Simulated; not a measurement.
# The stack of 1T-SnSe2 under Ga2Se2, shifted by two thirds of the diagonal between two gates, part 2 of 2

Aim: screening and gap of the neutral stack of 1T-SnSe2 under Ga2Se2, shifted by two thirds of the diagonal between oppositely charged gates.

Plane-wave DFT, PBE-D3(BJ), built-in PAW (the session's first sound run).

So far, gap along the path (eV): step 3 (gated layer, displacement field 0, start network) 0.435; step 5 (displacement field 1.81 V/nm) 0.290; step 6 (displacement field 2.71 V/nm) 0.220; step 7 (displacement field 3.62 V/nm) 0.159; step 8 (displacement field -1.81 V/nm) 0.576.

## Step 10: The same run with other settings

This step: plane-wave DFT, PBE-D3(BJ), built-in PAW, but for the change named below.

A run with a changed input: it repeats the earlier run at 0.905 V/nm with hamiltonian.xc from pbe to r2scan, scf.occupations.width from 0.02585 removed and scf.occupations.method from fermi_dirac to tetrahedron.

Input file input.yaml:

```yaml
crystal:
  lattice:
    - [3.7997727291, 0.0, 0.0]
    - [-1.8998863646, 3.290699712, 0.0]
    - [0.0, 0.0, 50.840090062]
  atoms:
    - { symbol: Se, position: [0.6666666667, 0.3333333333, 0.3914233821] }
    - { symbol: Sn, position: [0.0, 0.0, 0.4230196493] }
    - { symbol: Se, position: [0.3333333333, 0.6666666667, 0.454619227] }
    - { symbol: Se, position: [0.0, 0.0, 0.514614416] }
    - { symbol: Ga, position: [0.6666666667, 0.3333333333, 0.5374933737] }
    - { symbol: Ga, position: [0.6666666667, 0.3333333333, 0.5856128724] }
    - { symbol: Se, position: [0.0, 0.0, 0.6085766179] }
  periodic: [true, true, false]
  symmetry: { detect: true }
kpoints:
  mp_grid: { grid: [24, 24, 1] }
  band_path:
    path: [[0, 0, 0], [0.5, 0, 0], [0.33333333, 0.33333333, 0], [0, 0, 0]]
    npoints: 16
hamiltonian:
  xc: r2scan
  dispersion: d3bj
scf:
  occupations: { method: tetrahedron }
  convergence: { dr2_threshold: 1.0e-10 }
output:
  forces: true
  eigenvalues: true
  write_potential: true
  write_density: true
  volumetric_format: npy
external_charges:
  - { charge: 0, barrier: 10, axis: 3, height: 35.44, sigma: 0.25 }
  - { charge: -0.006252, axis: 3, height: 36.94, sigma: 0.5 }
  - { charge: 0, barrier: 10, axis: 3, height: 15.4, sigma: 0.25 }
  - { charge: 0.006252, axis: 3, height: 13.9, sigma: 0.5 }
```

Started as:

```
$ dft run input.yaml --threads 4 --pin off --max-ram 12288MiB --backend cpu --events-out ev --progress --plain --runs-dir out
```

It took 3.4 min on 4 threads of Arm Neoverse V2, shared host; peak memory 3.6 GiB.

Numbers from this step:

| Property | Result |
| --- | --- |
| gap on the k-mesh | 0.5763 eV |
| gap along the path | 0.5747 eV |
| smallest direct gap along the path | 1.382 eV |
| gap, the smaller of path and mesh | 0.5747 eV |
| potential beyond the upper barrier and gate, less the barrier, from the Fermi level | 6.364 eV |

The electronic bands at the labelled points (eV, zero at the Fermi level):

```csv
point,band 49,band 50,band 51,band 52,band 53,band 54,band 55,band 56
Γ,-0.74,-0.49,-0.49,-0.13,1.68,2.44,3.17,3.32
halfway,-1.43,-1.29,-0.55,-0.28,1.71,2.94,3.19,4.34
M,-1.96,-1.63,-1.08,-0.81,0.58,2.42,2.46,4.11
halfway,-1.88,-1.65,-1.34,-1.10,1.35,2.97,3.15,4.61
K,-1.84,-1.68,-1.41,-1.38,1.67,2.69,3.45,4.88
halfway,-1.90,-1.37,-0.98,-0.34,2.04,3.55,3.68,4.52
Γ,-0.74,-0.49,-0.49,-0.13,1.68,2.44,3.17,3.32
```

Force by atom:

```csv
atom,x (eV/Å),y (eV/Å),z (eV/Å),size
Se1,0.000,0.000,0.246,0.246
Sn2,0.000,0.000,0.005,0.005
Se3,0.000,0.000,-0.320,0.320
Se4,0.000,0.000,0.281,0.281
Ga5,0.000,0.000,-0.104,0.104
Ga6,0.000,0.000,0.159,0.159
Se7,0.000,0.000,-0.267,0.267
```

```csv
quantity,this run,earlier run,difference
gap along the path (eV),0.5747,0.3627,0.21
smallest direct gap along the path (eV),1.382,1.100,0.28
"potential beyond the upper barrier and gate, less the barrier, from the Fermi level (eV)",6.364,5.868,0.50
```

What moves beyond 0.01 in its unit (for the dipole 0.5 % and 5e-5 e·Å): potential beyond the upper barrier and gate, less the barrier, from the Fermi level (+0.495 eV), smallest direct gap along the path (+0.281 eV) and gap along the path (+0.212 eV).

## Step 11: A changed input

This step: plane-wave DFT, PBE-D3(BJ), built-in PAW.

Another changed input: it repeats the earlier run at 0.905 V/nm with basis.ecutrho_ratio to 4 and scf.convergence.dr2_threshold from 1e-10 to 1e-09.

Edit input.yaml of step 10 so:

```diff
@@ -21,7 +21,7 @@
 hamiltonian:
-  xc: r2scan
+  xc: pbe
   dispersion: d3bj
 scf:
-  occupations: { method: tetrahedron }
-  convergence: { dr2_threshold: 1.0e-10 }
+  occupations: { method: fermi_dirac, width: 0.02585 }
+  convergence: { dr2_threshold: 1.0e-09 }
 output:
@@ -37 +37,3 @@
   - { charge: 0.006252, axis: 3, height: 13.9, sigma: 0.5 }
+basis:
+  ecutrho_ratio: 4
```

Wall time 2.2 min (4 threads); peak memory 2.2 GiB.

Numbers from this step:

| Quantity | Value |
| --- | --- |
| gap along the path | 0.3627 eV |
| smallest direct gap along the path | 1.100 eV |
| gap, the smaller of path and mesh | 0.3627 eV |
| potential beyond the upper barrier and gate, less the barrier, from the Fermi level | 5.868 eV |

The electronic bands at the labelled points (eV, zero at the Fermi level of the run, which the smearing sets inside the gap):

```csv
point,band 49,band 50,band 51,band 52,band 53,band 54,band 55,band 56
Γ,-0.90,-0.63,-0.63,-0.38,1.08,1.81,2.47,2.63
halfway,-1.56,-1.43,-0.69,-0.47,1.25,2.39,2.58,3.66
M,-2.08,-1.79,-1.23,-0.94,0.16,1.85,1.94,3.47
halfway,-2.02,-1.79,-1.48,-1.25,0.93,2.50,2.58,4.00
K,-1.98,-1.81,-1.56,-1.51,1.22,2.24,2.87,4.28
halfway,-2.03,-1.52,-1.13,-0.52,1.60,3.04,3.08,3.92
Γ,-0.90,-0.63,-0.63,-0.38,1.08,1.81,2.47,2.63
```

```csv
quantity,this run,earlier run,difference
gap along the path (eV),0.3627,0.3627,-1.2e-5
smallest direct gap along the path (eV),1.100,1.100,-2.0e-6
"potential beyond the upper barrier and gate, less the barrier, from the Fermi level (eV)",5.868,5.868,0
```

Nothing in the table moves by 0.01 in its unit. The run took 16 SCF cycles against 18.

The path shows an indirect gap of 0.36 eV (valence top between K and Γ, conduction bottom at M). The least direct gap is 1.10 eV.

## Step 12: Results

- gap with uncharged gates: 0.435 eV
- electrostatic distance between the gates: 10.8 Å
- geometric distance between the gates: 23.0 Å
- gap at 3.62 V/nm: 0.159 eV

In words: The gap goes from 0.44 to 0.16 eV at 3.6 V/nm. The layers screen the field: the voltage is that of a vacuum gap 12.2 Å narrower than the real distance. The gates are charged sheets behind model barriers, not atoms. Gaps are the smaller of those on the path and on the mesh; band edges between these points would make them smaller still. Spin-orbit coupling is left out, which matters for the bands of elements this heavy.

[Logs are printed without paths, hosts, clocks, repeated set-up lines and the standing remarks that a program may print on its own settings, such as how far it seeks lower states.]

[Hosts, paths, dates, database ids (printed as entryN), source tags and the programs' standing remarks are cut or masked in the printed files.]

[Maps of the electrostatic potential energy from the program leave out the sawtooth potential of an applied field or a dipole correction, so their vacuum need not be flat; planar profiles and work functions include it.]
